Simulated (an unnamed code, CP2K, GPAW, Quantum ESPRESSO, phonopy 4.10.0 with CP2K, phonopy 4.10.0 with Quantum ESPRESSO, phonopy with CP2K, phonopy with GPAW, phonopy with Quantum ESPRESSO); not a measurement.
## BH3 (Pm-3m): bases and programs for finite displacements

How far do programs and bases agree on the phonons of BH3 (Pm-3m)?

Main program and level: Quantum ESPRESSO 7.5; DFT LDA, scalar-relativistic, plane waves, PseudoDojo norm-conserving pseudopotentials (first level).

This is a report of a sequence of runs, with most program output left out.

The structure was built from a prototype and need not be the compound's stable phase.

### 1. Starting point

Symmetry: Pm-3m, No. 221, cubic system. Conventional cell: a = 3.298 Å, b = 3.298 Å, c = 3.298 Å, α = 90.00°, β = 90.00°, γ = 90.00°. B has 6 H at 1.65 Å nearest. Nearest to H lie 2 B at 1.65 Å. Farther neighbours are not listed.

### 2. A probe with smearing

A cheap run with smearing and empty bands tells whether the crystal has a gap, which sets the smearing width and the k meshes later on.

This step: DFT LDA, scalar-relativistic, plane waves, PAW; PAW set soft_1 (unnamed code).

input.yaml

```yaml
crystal:
  lattice:
    - [3.298, 0.0, 0.0]
    - [0.0, 3.298, 0.0]
    - [0.0, 0.0, 3.298]
  atoms:
    - { symbol: B, position: [0.0, 0.0, 0.0] }
    - { symbol: H, position: [0.5, 0.0, 0.0] }
    - { symbol: H, position: [0.0, 0.5, 0.0] }
    - { symbol: H, position: [0.0, 0.0, 0.5] }
kpoints:
  mp_grid: { grid: [6, 6, 6] }
hamiltonian:
  xc: lda
  pseudopotentials: { kind: paw, paw: { folder: soft_1 }, xc_functional: pbe }
scf:
  occupations: { method: gaussian, width: 0.1 }
output:
  forces: true
  stress: true
  eigenvalues: true
```

Started as:

```sh
$ dft run input.yaml --threads 4 --pin off --max-ram 9216MiB --backend cpu --events-out ev --progress --plain --runs-dir out
```

It took 0.29 s on 4 threads of Intel Xeon Platinum 8223CL at 3.00GHz (Skylake/Cascade Lake), shared host; peak memory 0.31 GiB; 0.64 s of CPU time.

Worked out from the results:

* pressure: -23.59 GPa
* volume per atom: 8.968 Å³
* gap on the k-mesh: 0 eV

No gap opens on this mesh, so smearing is kept; the start stands at -24 GPa.

### 3. Relaxing the cell, Quantum ESPRESSO LDA

A level has its own equilibrium cell, which is sought here; levels that aren't relaxed below take the first one's cell. Plane waves with PseudoDojo NC potentials: the basis doesn't move with the atoms and converges with the cutoff.

This step: DFT LDA, scalar-relativistic, plane waves, PseudoDojo norm-conserving pseudopotentials (Quantum ESPRESSO 7.5).

relax.py

```python
import os
import numpy as np
from ase.io import read, write
from ase.calculators.espresso import Espresso, EspressoProfile
from ase.constraints import FixSymmetry
from ase.optimize import BFGS
from ase.filters import FrechetCellFilter

def calculator(label):
    return Espresso(profile=EspressoProfile(command='mpirun -n 4 pw.x -nk 4', pseudo_dir=os.path.abspath('pseudo')), directory=label,
                    pseudopotentials={'B': 'B.upf', 'H': 'H.upf'}, kpts=(12, 12, 12),
                    input_data=dict(ecutwfc=79.0, ecutrho=316.0, occupations='smearing', smearing='fd', degauss=0.00735, conv_thr=1e-10,
                                    mixing_beta=0.7, electron_maxstep=200, tprnfor=True, tstress=True))

atoms = read('POSCAR')
atoms.set_constraint(FixSymmetry(atoms, symprec=1e-3))
atoms.calc = calculator('relax')
opt = BFGS(FrechetCellFilter(atoms), trajectory='relax.traj')
if not opt.run(fmax=0.002, steps=80):
    raise RuntimeError('relaxation not converged')
print('cell', atoms.cell.cellpar().round(4), 'volume per atom', round(atoms.get_volume() / len(atoms), 4))
```

POSCAR

```
B  H 
 1.0000000000000000
     3.2980000000000000    0.0000000000000000    0.0000000000000000
     0.0000000000000000    3.2980000000000000    0.0000000000000000
     0.0000000000000000    0.0000000000000000    3.2980000000000000
 B   H  
   1   3
Direct
  0.0000000000000000  0.0000000000000000  0.0000000000000000
  0.4999999999999999  0.0000000000000000  0.0000000000000000
  0.0000000000000000  0.4999999999999999  0.0000000000000000
  0.0000000000000000  0.0000000000000000  0.4999999999999999
```

Started as:

```sh
$ python relax.py
```

Hardware: 4 MPI ranks.

Step by step:

```
step  energy less that of the first step (eV)  volume (Å³)
   1                                   0.0000        35.87
   2                                  -0.0719        35.37
   3                                  -0.7524        30.45
   4                                  -1.2331        26.21
   5                                  -1.4679        22.56
   6                                  -1.4822        21.39
   7                                  -1.4826        21.54
```

```
     cell as run  before  after   change
           a (Å)   3.298  2.783  -15.6 %
           b (Å)   3.298  2.783  -15.6 %
           c (Å)   3.298  2.783  -15.6 %
volume (Å³/atom)    8.97   5.39  -39.9 %
```

Final coordinates:

```
CELL_PARAMETERS angstrom
2.78257 0.00000 0.00000
0.00000 2.78257 0.00000
0.00000 0.00000 2.78257
ATOMIC_POSITIONS crystal
B 0.00000 0.00000 0.00000
H 0.50000 0.00000 0.00000
H 0.00000 0.50000 0.00000
H 0.00000 0.00000 0.50000
```

Worked out from the results:

```yaml
volume_per_atom: 5.386 Å³
```

The cutoff is raised for this step, since the stress converges more slowly than the forces and a low one would shrink the cell.

### 4. Displaced cells, Quantum ESPRESSO LDA (own cell)

Moving one atom of a 2×2×2 supercell by 0.02 Å and reading all forces gives a row of force constants; symmetry keeps the number of cells small.

forces.py

```python
import os
import numpy as np
from ase.io import read, write
from ase.calculators.espresso import Espresso, EspressoProfile
from glob import glob

def calculator(label):
    return Espresso(profile=EspressoProfile(command='mpirun -n 4 pw.x -nk 4', pseudo_dir=os.path.abspath('pseudo')), directory=label,
                    pseudopotentials={'B': 'B.upf', 'H': 'H.upf'}, kpts=(5, 5, 5),
                    input_data=dict(ecutwfc=68.0, ecutrho=272.0, occupations='smearing', smearing='fd', degauss=0.00735, conv_thr=1e-10,
                                    mixing_beta=0.7, electron_maxstep=200, tprnfor=True, tstress=False))

forces = []
for name in sorted(glob('POSCAR-*')):
    atoms = read(name, format='vasp')
    atoms.calc = calculator(name.replace('POSCAR', 'disp'))
    forces.append(atoms.get_forces())
    print(name, 'energy', round(atoms.get_potential_energy(), 6), 'eV  largest force', round(float(abs(forces[-1]).max()), 5), 'eV/A', flush=True)
np.save('forces.npy', np.array(forces))
```

POSCAR

```
B  H 
 1.0000000000000000
     2.7825746999999987    0.0000000000000000    0.0000000000000000
     0.0000000000000000    2.7825746999999987    0.0000000000000000
     0.0000000000000000    0.0000000000000000    2.7825746999999987
 B   H  
   1   3
Direct
  0.0000000000000000  0.0000000000000000  0.0000000000000000
  0.5000000000000000  0.0000000000000000  0.0000000000000000
  0.0000000000000000  0.5000000000000000  0.0000000000000000
  0.0000000000000000  0.0000000000000000  0.5000000000000000
```

displace.py

```python
import phonopy
from phonopy.interface.calculator import read_crystal_structure, write_supercells_with_displacements

cell, info = read_crystal_structure('POSCAR', interface_mode='vasp')
ph = phonopy.Phonopy(cell, supercell_matrix=[2, 2, 2], primitive_matrix='P')
ph.generate_displacements(distance=0.02)
write_supercells_with_displacements('vasp', ph.supercell, ph.supercells_with_displacements)
ph.save('phonopy_disp.yaml')
print(len(ph.supercells_with_displacements), 'displaced supercells of', len(ph.supercell), 'atoms')
```

Started as:

```sh
$ python displace.py
$ python forces.py
```

The largest force components lie between 0.12 and 0.23 eV/Å.

### 5. Force constants by phonopy, Quantum ESPRESSO LDA (own cell)

Forces over shifts give the constants, symmetry fills in the rest, and the drift of the forces is removed so that the acoustic modes vanish at Γ. Only wavevectors that fit the supercell are exact.

phonons.py

```python
import numpy as np
import phonopy

ph = phonopy.load('phonopy_disp.yaml', produce_fc=False, is_nac=False)
f = np.load('forces.npy')
ph.forces = f - f.mean(axis=1, keepdims=True)
ph.produce_force_constants()
ph.symmetrize_force_constants()
ph.run_mesh([2, 2, 2], is_gamma_center=True)
for q, w, x in zip(ph.mesh.qpoints, ph.mesh.weights, ph.mesh.frequencies):
    print('q', np.round(q, 4), 'weight', w, 'THz', np.round(x, 3))
ph.run_mesh([15, 15, 15], is_gamma_center=True)
ph.run_thermal_properties(temperatures=[100, 300], cutoff_frequency=0.05)
for t, F, S, C in zip(*ph.thermal_properties.thermal_properties):
    print(f'T {t:.0f} K  F {F:.3f} kJ/mol  S {S:.3f} J/K/mol  Cv {C:.3f} J/K/mol')
```

Started as:

```sh
$ python phonons.py
```

Worked out from the results:

| Item | Value |
| --- | --- |
| share of modes beyond 3i cm⁻¹ on the dense interpolated mesh | 0 |
| lowest frequency on the path | 0 cm⁻¹ |
| highest optical zone-centre mode (no LO-TO term) | 1614 cm⁻¹ |
| lowest optical zone-centre mode | 408.0 cm⁻¹ |
| lowest mode on the q mesh (acoustic ones at the zone centre apart) | 210.4 cm⁻¹ |

No LO-TO term; unit eigenvectors of the mass-weighted matrix. The modes at Γ (shares of kinetic energy by element, %):

```
mode  frequency (cm⁻¹)  symmetry  B %  H %
   1               0.0       T1u   78   22
   2               0.0       T1u   78   22
   3               0.0       T1u   78   22
   4             408.0       T1u   21   79
   5             408.0       T1u   21   79
   6             408.0       T1u   21   79
   7             626.2       T2u    0  100
   8             626.2       T2u    0  100
   9             626.2       T2u    0  100
  10            1613.5       T1u    1   99
  11            1613.5       T1u    1   99
  12            1613.5       T1u    1   99
```

Displacements in mode 6 (408.0 cm⁻¹), the largest set to 1:
```
B1   0.00 -0.25  0.09
H2   0.00  1.00 -0.38
H3   0.00  0.64 -0.38
H4   0.00  1.00 -0.24
```

Displacements in mode 9 (626.2 cm⁻¹), the largest set to 1:
```
B1   0.00  0.00  0.00
H2   0.00  1.00 -0.12
H3   0.01  0.00  0.12
H4  -0.01 -1.00  0.00
```

Frequencies (cm⁻¹) at each irreducible wavevector; negative means imaginary. Frequencies by wavevector:

```
 q (fractions)  star  mode 1  mode 2  mode 3  mode 4  mode 10  mode 11  mode 12
         0 0 0     1       0       0       0     408     1614     1614     1614
      -0.5 0 0     3   210.4   210.4   519.2   519.2     1570     1570     1630
   -0.5 -0.5 0     3   249.3     396   647.3   647.3     1101     1529     1966
-0.5 -0.5 -0.5     1   416.9   416.9   416.9     784     1249     1249     2126
```

Phonopy, no LO-TO term. Phonon branches along the path, in cm⁻¹:

```
    point  branch 1  branch 2  branch 3  branch 4  branch 9  branch 10  branch 11  branch 12
        Γ         0         0         0       408       626       1614       1614       1614
  halfway       170       170       442       488       717       1595       1595       1621
        X       210       210       519       519       848       1570       1570       1630
  halfway       233       478       515       637      1022       1200       1553       1873
        M       249       396       647       647       899       1101       1529       1966
  halfway       210       398       488       554       909       1359       1577       1799
        Γ         0         0         0       408       626       1614       1614       1614
  halfway       452       452       528       553       912       1378       1378       1920
        R       417       417       417       784      1034       1248       1248       2126
  halfway       499       513       548       552      1014       1211       1394       1988
        X       210       210       519       519       848       1570       1570       1630
jump to R       417       417       417       784      1034       1248       1248       2126
  halfway       407       547       547       580      1068       1088       1379       2059
        M       249       396       647       647       899       1101       1529       1966
```

The phonon density of states has structure finer than the step of the table below, so its rows give means over 100 cm⁻¹, whole bins alone (the curve runs from -10 to 2198 cm⁻¹). Peaks (cm⁻¹: height): B 239.9: 0.00584, 614.8: 0.00728, 739.8: 0.00711; H 545.4: 0.0145, 850.9: 0.00883, 1545.1: 0.00775, 1947.8: 0.00334.

Phonopy on the run's constants, 21x21x21 mesh, Gaussian sigma 15.8 cm-1. Phonon density of states against wavenumber; means over each step; values in 1/cm⁻¹/cell:

```
wavenumber (cm⁻¹)        B        H
              100   3.3e-4   6.2e-5
              200  0.00347   2.2e-4
              300  0.00437   3.6e-4
              400  0.00384  0.00328
              500  0.00433   0.0113
              600  0.00596   0.0127
              700  0.00554  0.00740
              800  0.00181  0.00816
              900   1.6e-4  0.00781
             1000   7.0e-5  0.00775
             1100   5.1e-6  0.00305
             1200   8.7e-6  0.00273
             1300   1.0e-5  0.00283
             1400   1.8e-5  0.00346
             1500   3.1e-5  0.00561
             1600   2.0e-5  0.00358
             1700        0  0.00142
             1800        0  0.00216
             1900        0  0.00296
             2000        0  0.00242
             2100        0   7.7e-4
```

The lowest mode on the 2×2×2 mesh, acoustic ones at Γ apart, lies at 210 cm⁻¹.

### 6. Displaced cells, CP2K LDA DZVP-MOLOPT-SR-GTH

Gaussian orbitals (DZVP-MOLOPT-SR-GTH) carry the states and a plane-wave grid the density; both limit the forces.

This step: DFT LDA, Gaussian and plane waves, DZVP-MOLOPT-SR-GTH basis, GTH pseudopotentials (CP2K 2026.2).

forces.py

```python
import os
import numpy as np
from ase.io import read, write
from ase.units import Rydberg
from ase.calculators.cp2k import CP2K
from glob import glob

INP = '''&FORCE_EVAL
 &DFT
  &XC
   &XC_FUNCTIONAL PADE
   &END
  &END
  &MGRID
   REL_CUTOFF 60
  &END
  &QS
   EPS_DEFAULT 1E-12
  &END
  &KPOINTS
   SCHEME MONKHORST-PACK 2 2 2
   GAMMA_CENTERED T
  &END
  &SCF
   EPS_SCF 2E-8
   SCF_GUESS ATOMIC
   ADDED_MOS 64
   &DIAGONALIZATION
   &END
   &MIXING
    METHOD BROYDEN_MIXING
    ALPHA 0.2
    NBUFFER 10
   &END
   &SMEAR
    METHOD FERMI_DIRAC
    ELECTRONIC_TEMPERATURE 1160
   &END
  &END
 &END
&END'''

def calculator(label):
    return CP2K(command='mpirun -n 4 cp2k.psmp -s', label=label, xc=None, basis_set='DZVP-MOLOPT-SR-GTH', basis_set_file='BASIS_MOLOPT',
                potential_file='GTH_POTENTIALS', pseudo_potential='GTH-PADE', cutoff=800 * Rydberg, max_scf=200,
                stress_tensor=False, print_level='MEDIUM', inp=INP)

forces = []
for name in sorted(glob('POSCAR-*')):
    atoms = read(name, format='vasp')
    atoms.calc = calculator(name.replace('POSCAR', 'disp'))
    forces.append(atoms.get_forces())
    print(name, 'energy', round(atoms.get_potential_energy(), 6), 'eV  largest force', round(float(abs(forces[-1]).max()), 5), 'eV/A', flush=True)
    atoms.calc.close()
np.save('forces.npy', np.array(forces))
```

POSCAR is that of step 4.

displace.py is that of step 4.

Started as:

```sh
$ python displace.py
$ python forces.py
```

Worked out from the results:

```
net force left over, by displaced cell : 5.00e-5, 0 eV/Å
```

The largest force components lie between 0.12 and 0.28 eV/Å.

### 7. From forces to phonons, CP2K LDA DZVP-MOLOPT-SR-GTH

phonons.py is that of step 5.

Started as:

```sh
$ python phonons.py
```

Numbers from this step:

```yaml
highest_optical_zone_centre_mode_no_lo_to_term: 1749 cm⁻¹
lowest_optical_zone_centre_mode: 681.0 cm⁻¹
lowest_mode_on_the_q_mesh_acoustic_ones_at_the_zone_centre_apart: 253.1 cm⁻¹
```

No LO-TO term; unit eigenvectors of the mass-weighted matrix. The modes at Γ (shares of kinetic energy by element, %):

```
mode  frequency (cm⁻¹)  symmetry  B %  H %
   1               0.0       T1u   78   22
   2               0.0       T1u   78   22
   3               0.0       T1u   78   22
   4             681.0       T2u    0  100
   5             681.0       T2u    0  100
   6             681.0       T2u    0  100
   7             720.4       T1u   19   81
   8             720.4       T1u   19   81
   9             720.4       T1u   19   81
  10            1749.0       T1u    3   97
  11            1749.0       T1u    3   97
  12            1749.0       T1u    3   97
```

Displacements in mode 4 (681.0 cm⁻¹), the largest set to 1:
```
B1   0.00  0.00  0.00
H2   0.00 -1.00 -0.10
H3  -0.02  0.00  0.10
H4   0.02  1.00  0.00
```

Displacements in mode 12 (1749.0 cm⁻¹), the largest set to 1:
```
B1   0.00 -0.06  0.01
H2   0.00 -0.20  0.03
H3   0.00  1.00  0.03
H4   0.00 -0.20 -0.16
```

Frequencies (cm⁻¹) at each irreducible wavevector; negative means imaginary. Frequencies by wavevector:

```
 q (fractions)  star  mode 1  mode 2  mode 3  mode 4  mode 10  mode 11  mode 12
         0 0 0     1       0       0       0     681     1749     1749     1749
      -0.5 0 0     3   253.1   253.1   583.9     663     1090     1723     1723
   -0.5 -0.5 0     3   329.3   580.1   671.9   671.9    976.4     1696     1834
-0.5 -0.5 -0.5     1   573.3   573.3   573.3     759      982      982     1954
```

Phonopy, no LO-TO term. The phonon branches at the labelled points (cm⁻¹):

```
    point  branch 1  branch 2  branch 3  branch 4  branch 9  branch 10  branch 11  branch 12
        Γ         0         0         0       681       720       1749       1749       1749
  halfway       190       190       351       672       793       1482       1737       1737
        X       253       253       584       663       882       1090       1723       1723
  halfway       301       469       634       645       935       1076       1710       1756
        M       329       580       672       672       920        976       1696       1834
  halfway       260       366       476       659       870       1345       1722       1724
        Γ         0         0         0       681       720       1749       1749       1749
  halfway       442       442       540       653       886       1373       1373       1874
        R       573       573       573       759       982        982        982       1954
  halfway       498       533       626       645       944       1071       1400       1907
        X       253       253       584       663       882       1090       1723       1723
jump to R       573       573       573       759       982        982        982       1954
  halfway       553       577       634       634       940        979       1280       1947
        M       329       580       672       672       920        976       1696       1834
```

Phonopy on the run's constants, 21x21x21 mesh, Gaussian sigma 14.5 cm-1. Phonon density of states against wavenumber; read off at these points; values in 1/cm⁻¹/cell:

```
wavenumber (cm⁻¹)        B        H
              0.0   1.0e-5        0
             50.0   7.8e-5   2.4e-5
            100.0   3.2e-4   8.2e-5
            150.0   7.8e-4   1.9e-4
            200.0  0.00162   3.6e-4
            250.0  0.00378   6.9e-4
            300.0  0.00570   8.9e-4
            309.7  0.00587   8.8e-4
            350.0  0.00519   8.8e-4
            400.0  0.00430   9.3e-4
            450.0  0.00397  0.00105
            500.0  0.00389  0.00126
            550.0  0.00415  0.00215
            600.0  0.00464   0.0106
            629.5  0.00499   0.0144
            650.0  0.00444   0.0169
            700.0  0.00762   0.0247
            706.2  0.00882   0.0272
            719.0   0.0101   0.0254
            750.0  0.00677   0.0126
            800.0   4.5e-4  0.00759
            850.0   3.2e-4   0.0122
            885.3   2.9e-4   0.0189
            900.0   2.9e-4   0.0178
            950.0   1.4e-4   0.0133
           1000.0   1.3e-4  0.00292
           1050.0   1.6e-4  0.00239
           1100.0   2.0e-4  0.00386
           1150.0   1.4e-4  0.00266
           1200.0   1.2e-4  0.00219
           1250.0   9.0e-5  0.00156
           1300.0   8.9e-5  0.00179
           1350.0   7.0e-5  0.00136
           1400.0   6.2e-5  0.00143
           1450.0   7.0e-5  0.00159
           1500.0   7.1e-5  0.00173
           1550.0   8.0e-5  0.00191
           1600.0   1.2e-4  0.00315
           1650.0   1.1e-4  0.00299
           1700.0   1.8e-4  0.00514
           1750.0   1.8e-4  0.00646
           1800.0   8.0e-5  0.00433
           1850.0   4.6e-5  0.00361
           1900.0   3.0e-5  0.00322
           1950.0   1.0e-5  0.00292
           2000.0        0   8.4e-6
```

The highest mode goes from 2126 cm⁻¹ in the first level to 1955 cm⁻¹ in the same cell.

(Continued in part 2 of 2.)

[Host names and launcher messages were left out of these logs when they were recorded.]

[Logs are printed without paths, hosts, clocks, repeated set-up lines and the standing remarks that a program may print on its own settings, such as how far it seeks lower states.]

[Hosts, paths, dates, database ids (printed as entryN), source tags and the programs' standing remarks are cut or masked in the printed files.]
